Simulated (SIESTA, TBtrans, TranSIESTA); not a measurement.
# Bi chain with one bond drawn out by 0.3 Å: electron transport, first of a series, part 2 of 5

How does the conductance change along a series of junctions, the first being Bi chain with one bond drawn out by 0.3 Å? The current runs along the third cell vector; the first and last atoms are layers of the leads.

SIESTA 5.4.2, TranSIESTA 5.4.2 and TBtrans 5.4.2; PBE, numerical atomic orbitals (SZP), PseudoDojo norm-conserving files converted to PSML; Green functions with half-infinite leads (the session's first sound run).

So far. Step 2 (Bulk run of the lead): SIESTA lists orbital radii in bohr. The longest on the lead's atoms, 7.03 bohr, is 3.72 Å, so two such orbitals overlap up to 7.43 Å; the nearest atoms of layers two apart are 11.60 Å apart. The projectors of the pseudopotentials let the Hamiltonian reach a little farther than the overlap. Step 3 (The junction at zero bias, case stretch 0.3 Å): The open region is not held to a fixed charge; it ends 0.0018 electron over neutrality, which is small.

### 4. T(E) at 0 V, case stretch 0.3 Å

This step: PBE, numerical atomic orbitals (SZP), PseudoDojo norm-conserving files converted to PSML; open system by non-equilibrium Green functions (TBtrans 5.4.2).

T(E) comes from the Green function of the saved Hamiltonian with both leads attached, energy by energy.

Contents of TBT.fdf:

```
TS.Voltage 0 eV
%block TBT.k
  1 0 0 0.0
  0 1 0 0.0
  0 0 1 0.0
%endblock TBT.k
%block TBT.Contour.line
  from -2.0125 eV to 2.0125 eV
  delta 0.025 eV
  method mid-rule
%endblock TBT.Contour.line
TBT.T.Bulk true
TBT.DOS.Gf true
TBT.T.Eig 3
TBT.Elecs.Eta 0.0001 eV
TBT.DOS.A true
TBT.Current.Orb true
%include DEV.fdf
```

Run with:

```console
$ OMP_NUM_THREADS=1 mpirun -n 2 tbtrans TBT.fdf > s0.tbt0.out
```

The program printed:

```text
[set-up: chosen lines alone; mixer, timer, moment and ruler lines and repeats of a warning are left out throughout]
                           *  WELCOME TO TBtrans  *
reinit: Reading from file TBT.fdf
reinit: System Label: DEV
tbt: Number of transport k-points = 1
tbt: Electronic temperature (reference)             =  300.0000 K
tbt: No applied bias
tbt:           >> Electrodes <<
tbt: >> Left
tbt:   Chemical shift                               =    0.000000 eV
tbt:   Electronic temperature                       =  300.000000 K
tbt:   Electrode self-energy imaginary Eta          =  0.1000E-03 eV
tbt: >> Right
tbt:   Chemical shift                               =    0.000000 eV
tbt:   Electronic temperature                       =  300.000000 K
tbt:   Electrode self-energy imaginary Eta          =  0.1000E-03 eV
ts:              >> TBtrans contour <<
 Left principal cell is perfect!
 Right principal cell is perfect!
Region (4): [A]-device
  [ 4 -- 7 ]
  [ 1 -- 3 ]
  [ 4 -- 5 ]
  [ 8 -- 10 ]
  [ 6 -- 7 ]
Region (3): [TRI] device region
tbt: [memory] sum of electrode and sparse: 432.906 kB
tbt: Estimated file size of DEV.TBT.nc: 1.650 MB
[...]
Currents (ensure entire Fermi function window):
Left -> Right, V [V] / I [A]:  0.00000     V /  0.00000     A
Left -> Right, V [V] / P [W]:  0.00000     V /  0.00000     W
```

Wall time 2.7 s (2 MPI ranks of Intel Xeon Platinum 8259CL at 2.50GHz (Skylake/Cascade Lake), shared host); peak memory 0.18 GiB.

Numbers from this step:

```
transmission at the Fermi level : 2.734
open channels of the lead       : 2.999
conductance                     : 2.733 G₀
thermopower                     : -0.3129 μV/K
```

One spin. The transmission by energy, zero at the Fermi level:

```tsv
energy (eV)	transmission
-2.000	0.936
-1.800	0.941
-1.600	0.945
-1.400	1.26
-1.200	2.02
-1.000	2.30
-0.800	2.47
-0.600	2.58
-0.400	2.65
-0.200	2.70
0.000	2.73
0.200	2.75
0.400	2.76
0.425	2.76
0.600	2.75
0.800	2.74
1.000	2.71
1.200	2.67
1.400	2.58
1.600	2.38
1.800	1.03
2.000	0.967
```

Mulliken DOS an atom, one spin over height of the atomic layer and energy from the Fermi level.

Ten even steps from '_' (0.07 states/eV) to '@' (1.43 states/eV), each cell a mean:
```
________
++----++
**====**
++----++
==----==
--------
--------
::----::
::----::
::----::
::====::
::====::
::====::
::====::
--++++--
==++++==
********
@@####@@
@@++++@@
________
________
________
```
Columns: height of the atomic layer (Å) from 10.2 to 19.1 (not evenly spaced); rows upwards: energy from the Fermi level (eV) from -2 to 2.

One spin. Open channels of the lead against energy, zero at the Fermi level:

```tsv
energy (eV)	open channels of the lead
-2.000	1.000
-1.800	1.000
-1.600	1.000
-1.400	3.00
-1.200	3.00
-1.000	3.00
-0.800	3.00
-0.600	3.00
-0.400	3.00
-0.200	3.00
0.000	3.00
0.200	3.00
0.400	3.00
0.600	3.00
0.800	3.00
1.000	3.00
1.200	3.00
1.400	3.00
1.600	3.00
1.800	2.99
2.000	1.000
```

One spin; device region. The density of states, device by energy, zero at the Fermi level; read off at these points:

```tsv
energy (eV)	density of states, device (states/eV)
-2.00	0.382
-1.80	0.369
-1.60	0.358
-1.40	4.91
-1.32	5.63
-1.20	4.97
-1.00	3.81
-0.80	3.02
-0.60	2.52
-0.40	2.23
-0.20	2.06
0.00	1.98
0.20	1.96
0.40	1.98
0.60	2.04
0.80	2.14
1.00	2.28
1.20	2.48
1.40	2.77
1.60	3.24
1.72	3.56
1.80	1.43
2.00	0.282
```

Eigenchannel transmission against energy, zero at the Fermi level:

```tsv
energy (eV)	channel 1	channel 2 = channel 3
-2.000	0.936	3.9e-13
-1.800	0.941	4.5e-12
-1.600	0.945	1.6e-10
-1.400	0.948	0.157
-1.200	0.951	0.532
-1.000	0.954	0.674
-0.800	0.956	0.757
-0.600	0.958	0.811
-0.400	0.959	0.847
-0.200	0.961	0.871
0.000	0.962	0.886
0.200	0.963	0.894
0.400	0.964	0.896
0.600	0.965	0.894
0.800	0.965	0.887
1.000	0.966	0.874
1.200	0.967	0.851
1.400	0.967	0.809
1.600	0.967	0.705
1.800	0.967	0.0315
2.000	0.967	1.8e-9
```

The conductance is 2.73 G0. The largest eigenchannels at the Fermi level pass 0.96, 0.89 and 0.89. By hand: With G0 = 2e²/h = 77.48 µS, G = 2.73 × 77.48 µS = 212 µS, a resistance of 4.72 kΩ. Mott's formula S = −(π²k²T/3e) d ln T/dE has the factor 7.33 µV/K × eV at 300 K; T(−0.05 eV) = 2.727 and T(+0.05 eV) = 2.739 give a slope of 0.0425 per eV and S ≈ -0.312 µV/K, against -0.313 from the full integral. The shot noise follows from the channels: F = ΣT(1 − T)/ΣT = 0.239 / 2.73 = 0.087.

### 5. Self-consistent junction under bias, case stretch 0.3 Å

This step: PBE, numerical atomic orbitals (SZP), PseudoDojo norm-conserving files converted to PSML; open system by non-equilibrium Green functions (TranSIESTA 5.4.2).

The lower lead's level is set to +0.25 eV and the upper one's to -0.25 eV. The run starts from the density of the voltage before, since a large jump in bias often fails to converge.

Contents of DEV.fdf:

```
SystemLabel DEV
NumberOfAtoms 10
NumberOfSpecies 1
%block ChemicalSpeciesLabel
  1 83 Bi
%endblock ChemicalSpeciesLabel
LatticeConstant 1.0 Ang
%block LatticeVectors
  9.000000 0.000000 0.000000
  0.000000 9.000000 0.000000
  0.000000 0.000000 29.300000
%endblock LatticeVectors
AtomicCoordinatesFormat Ang
%block AtomicCoordinatesAndAtomicSpecies
  4.500000 4.500000 1.450000 1
  4.500000 4.500000 4.350000 1
  4.500000 4.500000 7.250000 1
  4.500000 4.500000 10.150000 1
  4.500000 4.500000 13.050000 1
  4.500000 4.500000 16.250000 1
  4.500000 4.500000 19.150000 1
  4.500000 4.500000 22.050000 1
  4.500000 4.500000 24.950000 1
  4.500000 4.500000 27.850000 1
%endblock AtomicCoordinatesAndAtomicSpecies
XC.Functional GGA
XC.Authors PBE
PAO.BasisSize SZP
PAO.EnergyShift 0.01 Ry
PAO.SplitNorm 0.15
Mesh.Cutoff 250 Ry
ElectronicTemperature 300 K
Spin non-polarized
MaxSCFIterations 120
SCF.MustConverge true
SCF.DM.Tolerance 0.002
SCF.H.Tolerance 0.03 eV
TS.SCF.DM.Tolerance 0.0001
TS.SCF.H.Tolerance 3.675e-04 Ry
SCF.Mixer.Method Pulay
SCF.Mixer.Weight 0.1
SCF.Mixer.History 4
WriteMullikenPop 1
%block kgrid.MonkhorstPack
  1 0 0 0.0
  0 1 0 0.0
  0 0 6 0.0
%endblock kgrid.MonkhorstPack
%block TS.Elecs
  Left
  Right
%endblock TS.Elecs
%block TS.Elec.Left
  HS ELEC.TSHS
  chemical-potential Left
  semi-inf-direction -A3
  electrode-position 1
  bulk true
  Eta 0.0001 eV
  Out-of-core true
  tbt.Out-of-core false
%endblock TS.Elec.Left
%block TS.Elec.Right
  HS ELEC.TSHS
  chemical-potential Right
  semi-inf-direction +A3
  electrode-position end -1
  bulk true
  Eta 0.0001 eV
  Out-of-core true
  tbt.Out-of-core false
%endblock TS.Elec.Right
%block TS.ChemPots
  Left
  Right
%endblock TS.ChemPots
%block TS.ChemPot.Left
  mu V/2
  contour.eq
    begin
      C-Left
      T-Left
    end
%endblock TS.ChemPot.Left
%block TS.Contour.C-Left
  part circle
  from -50.0 eV + V/2 to -10 kT + V/2
  points 25
  method g-legendre
%endblock TS.Contour.C-Left
%block TS.Contour.T-Left
  part tail
  from prev to inf
  points 10
  method g-fermi
%endblock TS.Contour.T-Left
%block TS.ChemPot.Right
  mu -V/2
  contour.eq
    begin
      C-Right
      T-Right
    end
%endblock TS.ChemPot.Right
%block TS.Contour.C-Right
  part circle
  from -50.0 eV - V/2 to -10 kT - V/2
  points 25
  method g-legendre
%endblock TS.Contour.C-Right
%block TS.Contour.T-Right
  part tail
  from prev to inf
  points 10
  method g-fermi
%endblock TS.Contour.T-Right
TS.Elecs.Neglect.Principal true
TS.Contours.Eq.Pole 2.5 eV
%block TS.Contours.nEq
  neq
%endblock TS.Contours.nEq
%block TS.Contour.nEq.neq
  part line
  from -|V|/2 - 5 kT to |V|/2 + 5 kT
  delta 0.02 eV
  method mid-rule
%endblock TS.Contour.nEq.neq
SaveElectrostaticPotential true
DM.UseSaveDM true
SolutionMethod transiesta
TS.Voltage 0.5 eV
TS.SCF.dQ.Converge false
TS.Contours.nEq.Eta 0.005 eV
```

Run with:

```console
$ OMP_NUM_THREADS=1 mpirun -n 2 siesta DEV.fdf > s0.scf0.5.out
```

The program printed:

```text
[set-up: chosen lines alone; mixer, timer, moment and ruler lines and repeats of a warning are left out throughout]
                           *  WELCOME TO SIESTA  *
reinit: Reading from file DEV.fdf
reinit: System Label: DEV
Semicore shell(s) with 10 electrons included in the valence for Bi
# WARNING: This information might be incomplete!
siesta: System type = chain
initatomlists: Number of atoms, orbitals, and projectors:     10   140   180
redata: Spin configuration                          = none
redata: Mesh Cutoff                                 =   250.0000 Ry
redata: Max. number of SCF Iter                     =      120
Total number of electrons:   150.000000
siesta: k-grid: Number of k-points = 4
ts: Voltage                                         =    0.5000 Volts
ts: Electronic temperature                          =  300.000000 K
ts: Solution method                                 =    BTD
ts:           >> Electrodes <<
ts: >> Left
ts:   Semi-infinite direction for electrode         = negative wrt. E3
ts:   Chemical shift                                =    0.250000 eV
ts:   Electronic temperature                        =  300.000000 K
ts:   Bulk H, S in electrode region                 =    T
ts: >> Right
ts:   Semi-infinite direction for electrode         = positive wrt. E3
ts:   Chemical shift                                =   -0.250000 eV
ts:   Electronic temperature                        =  300.000000 K
ts:   Bulk H, S in electrode region                 =    T
ts:            >> Residual contour <<
ts:    Number of poles                              =   16
ts:    Number of poles                              =   16
ts:          >> Equilibrium contour <<
ts:         >> non-Equilibrium contour <<
 Left principal cell is perfect!
 Right principal cell is perfect!
Attempting to read DM, EDM from TSDE file... Succeeded...
                     *  WELCOME TO TRANSIESTA  *
InitMesh: MESH = 90 x 90 x 288 = 2332800
InitMesh: Mesh cutoff (required, used) =   250.000   267.025 Ry
[...]
transiesta: Charge distribution, target =    150.00000
Total charge                  [Q]  :    150.00189
Device                        [D]  :     59.21546
Left                          [E1] :    44.22211
Left                 / device [C1] :     0.77915
Right                         [E2] :    44.22211
Right                / device [C2] :     0.77915
Other                         [O]  :      0.78390
Excess charge                [dQ]  :  1.89417E-03
ts-q:         D        E1        C1        E2        C2         dQ
ts-q:    59.216    44.222     0.797    44.222     0.744 -0.151E-01
[...]
iscf     Eharris(eV)        E_KS(eV)     FreeEng(eV)     dDmax    Ef(eV) dHmax(eV)
ts-scf:    1   -26188.978295   -26189.282864   -26189.282864  0.075598 -4.203384  0.361402
ts-q:    59.246    44.222     0.796    44.222     0.747  0.165E-01
ts-scf:    2   -26189.599744   -26189.446288   -26189.446288  0.017239 -4.203384  0.270672
ts-q:    59.220    44.222     0.792    44.222     0.749 -0.109E-01
ts-scf:    3   -26189.211110   -26189.330335   -26189.330335  0.005779 -4.203384  0.230378
ts-q:    59.230    44.222     0.790    44.222     0.753  0.173E-02
ts-scf:    4   -26189.468728   -26189.399005   -26189.399005  0.004370 -4.203384  0.140818
ts-q:    59.224    44.222     0.784    44.222     0.761 -0.202E-02
ts-scf:    5   -26189.410168   -26189.404907   -26189.404907  0.005706 -4.203384  0.057870
ts-q:    59.225    44.222     0.782    44.222     0.765 -0.452E-03
ts-scf:    6   -26189.435590   -26189.419996   -26189.419996  0.001282 -4.203384  0.018968
ts-q:    59.224    44.222     0.782    44.222     0.765 -0.958E-03
ts-scf:    7   -26189.412918   -26189.416501   -26189.416501  0.000650 -4.203384  0.009183
ts-q:    59.224    44.222     0.782    44.222     0.765 -0.175E-02
ts-scf:    8   -26189.409183   -26189.412849   -26189.412849  0.000136 -4.203384  0.004373
ts-q:    59.224    44.222     0.782    44.222     0.765 -0.116E-02
ts-scf:    9   -26189.417543   -26189.415182   -26189.415182  0.000084 -4.203384  0.004788
SCF Convergence by DM+H criterion
max |DM_out - DM_in|         :     0.0000842869
max |H_out - H_in|      (eV) :     0.0047878450
     Q(TS) - Q(dev)          :    -0.0011569583
SCF cycle converged after 9 iterations
[...]
siesta: E_KS(eV) =           -22301.0275
[...]
Max    0.965128    constrained
[...]
Max    0.965128    constrained
[...]
transiesta: Charge distribution, target =    150.00000
Total charge                  [Q]  :    149.99884
Device                        [D]  :     59.22422
Left                          [E1] :    44.22211
Left                 / device [C1] :     0.78163
Right                         [E2] :    44.22211
Right                / device [C2] :     0.76487
Other                         [O]  :      0.78390
Excess charge                [dQ]  : -1.15696E-03
[...]
siesta: Final energy (eV):
siesta:  Band Struct. =   -3128.548724
siesta:       Kinetic =   10630.046950
siesta:       Hartree =   13625.994426
siesta:         Edftu =       0.000000
siesta:       Eso     =       0.000000
siesta:    Ext. field =       0.000000
siesta:         Exch. =   -5519.387233
siesta:         Corr. =    -360.819691
siesta:     Bulk bias =       0.000000
siesta:   Exch.-corr. =   -5880.206924
siesta:  Ion-electron =  -37623.130674
siesta:       Ion-ion =   -3053.731243
siesta:       Ekinion =       0.000000
siesta: D3 dispersion =       0.000000
siesta:         Total =  -22301.027464
ts:         E-dN  =       0.031251
ts:     Band Stru =   -1256.044396
ts:       Kinetic =    4255.610352
ts:      Ion-elec =  -35137.081794
ts:         Total =  -26189.415182
siesta:         Fermi =      -4.203384
siesta: Atomic forces (eV/Ang):
siesta:      1    0.000000   -0.000000    0.015941
siesta:      2    0.000000    0.000000   -0.074737
siesta:      3   -0.000000    0.000000    0.233983
siesta:      4    0.000000    0.000000    0.260623
siesta:      5    0.000000    0.000000    0.525356
siesta:      6   -0.000000    0.000000   -0.482067
siesta:      7    0.000000   -0.000000   -0.965128
siesta:      8    0.000000   -0.000000    0.694348
siesta:      9    0.000000    0.000000    0.075132
siesta:     10    0.000000    0.000000   -0.347503
siesta: ----------------------------------------
siesta:    Tot    0.000000    0.000000   -0.064052
[...]
WARNING: BASIS_ENTHALPY and BASIS_HARRIS_ENTHALPY files are deprecated. They will be removed in future releases.
[...]
Mulliken Atomic Populations:
Atom #   charge [q] valence [e]  Species
     1     0.000106   14.999894  Bi
     2    -0.000748   15.000748  Bi
     3    -0.004232   15.004232  Bi
     4     0.005196   14.994804  Bi
     5    -0.003630   15.003630  Bi
     6     0.007027   14.992973  Bi
     7    -0.006064   15.006064  Bi
     8     0.004207   14.995793  Bi
     9    -0.000811   15.000811  Bi
    10     0.000106   14.999894  Bi
--------------------
 Total     0.001157
[...]
dhscf: Vacuum level (max, mean) =    0.294219    0.017760 eV
[...]
Job completed
Job completed
```

Wall time 33 s (2 MPI ranks); peak memory 0.66 GiB.

Numbers from this step:

```yaml
excess_charge_of_the_open_region: -0.00116 e
```

Electrostatic, mean over the points within 1.5 Å of the atoms' projections. The potential energy less that at 0 V, bias 0.5 V by z:

```tsv
z (Å)	potential energy less that at 0 V, bias 0.5 V (eV)
0	0.250
1	0.237
2	0.225
3	0.212
4	0.200
5	0.190
6	0.186
7	0.195
8	0.198
9	0.116
10	0.0245
11	-0.00294
12	0.0348
13	0.0611
14	0.0182
15	-0.0466
16	-0.0592
17	-0.0367
18	0.00130
19	-0.00343
20	-0.0985
21	-0.213
22	-0.225
23	-0.202
24	-0.199
25	-0.204
26	-0.213
27	-0.224
28	-0.236
29	-0.248
```

The open region is not held to a fixed charge; it ends 0.0012 electron under neutrality, which is small. Over a third of the bias falls in the electrode layers or within 2 Å of them; a longer scattering region was not tried.

### 6. Transmission and current under bias, case stretch 0.3 Å

This step: PBE, numerical atomic orbitals (SZP), PseudoDojo norm-conserving files converted to PSML; open system by non-equilibrium Green functions (TBtrans 5.4.2).

The transmission is formed anew from the Hamiltonian under bias, and the current is its integral weighted by the difference of the leads' Fermi functions.

Changes to TBT.fdf since step 4:

```diff
@@ -1,2 +1,2 @@
-TS.Voltage 0 eV
+TS.Voltage 0.5 eV
 %block TBT.k
```

Run with:

```console
$ OMP_NUM_THREADS=1 mpirun -n 2 tbtrans TBT.fdf > s0.tbt0.5.out
```

The program printed:

```text
[set-up: chosen lines alone; mixer, timer, moment and ruler lines and repeats of a warning are left out throughout]
                           *  WELCOME TO TBtrans  *
reinit: Reading from file TBT.fdf
reinit: System Label: DEV
tbt: Number of transport k-points = 1
tbt: Electronic temperature (reference)             =  300.0000 K
tbt: Voltage                                        =    0.5000 Volts
tbt:           >> Electrodes <<
tbt: >> Left
tbt:   Chemical shift                               =    0.250000 eV
tbt:   Electronic temperature                       =  300.000000 K
tbt:   Electrode self-energy imaginary Eta          =  0.1000E-03 eV
tbt: >> Right
tbt:   Chemical shift                               =   -0.250000 eV
tbt:   Electronic temperature                       =  300.000000 K
tbt:   Electrode self-energy imaginary Eta          =  0.1000E-03 eV
ts:              >> TBtrans contour <<
 Left principal cell is perfect!
 Right principal cell is perfect!
Region (4): [A]-device
  [ 4 -- 7 ]
  [ 1 -- 3 ]
  [ 4 -- 5 ]
  [ 8 -- 10 ]
  [ 6 -- 7 ]
Region (3): [TRI] device region
tbt: [memory] sum of electrode and sparse: 432.906 kB
tbt: Estimated file size of DEV.TBT.nc: 1.650 MB
[...]
Currents (ensure entire Fermi function window):
Left -> Right, V [V] / I [A]: 0.500000     V / 0.523145E-04 A
Left -> Right, V [V] / P [W]: 0.500000     V / -.129876E-04 W
```

Elapsed: 2.5 s, on 2 MPI ranks; peak memory 0.19 GiB.

Numbers from this step:

- transmission at the Fermi level: 2.704
- current: 1.05e-4 A, both spins

One spin; bias 0.5 V. The transmission by energy, zero at the mean Fermi level:

```tsv
energy (eV)	transmission
-2.000	0.935
-1.800	0.940
-1.600	0.944
-1.400	0.947
-1.200	0.983
-1.000	2.26
-0.800	2.44
-0.600	2.55
-0.400	2.61
-0.200	2.66
0.000	2.70
0.200	2.74
0.400	2.76
0.450	2.76
0.600	2.75
0.800	2.73
1.000	2.71
1.200	2.70
1.400	2.73
1.600	0.968
1.800	0.967
2.000	0.967
```

The current is 105 μA for both spins, so I/V is 2.70 G0. TBtrans prints one spin, half of that. By hand: Landauer's sum over the window from -0.25 to 0.25 eV: T at five even points is 2.65, 2.68, 2.70, 2.73, 2.75, Simpson's rule gives a mean of 2.70, and I ≈ 77.48 µS × 2.70 × 0.5 V = 105 μA, with sharp Fermi edges.

(Part 2 of 5 ends here.)

[Logs are printed without paths, hosts, clocks, repeated set-up lines and the standing remarks that a program may print on its own settings, such as how far it seeks lower states.]

[Hosts, paths, dates, database ids (printed as entryN), source tags and the programs' standing remarks are cut or masked in the printed files.]

[The hand estimate by Mott's formula is printed only where it lies within 25 % of the full integral.]
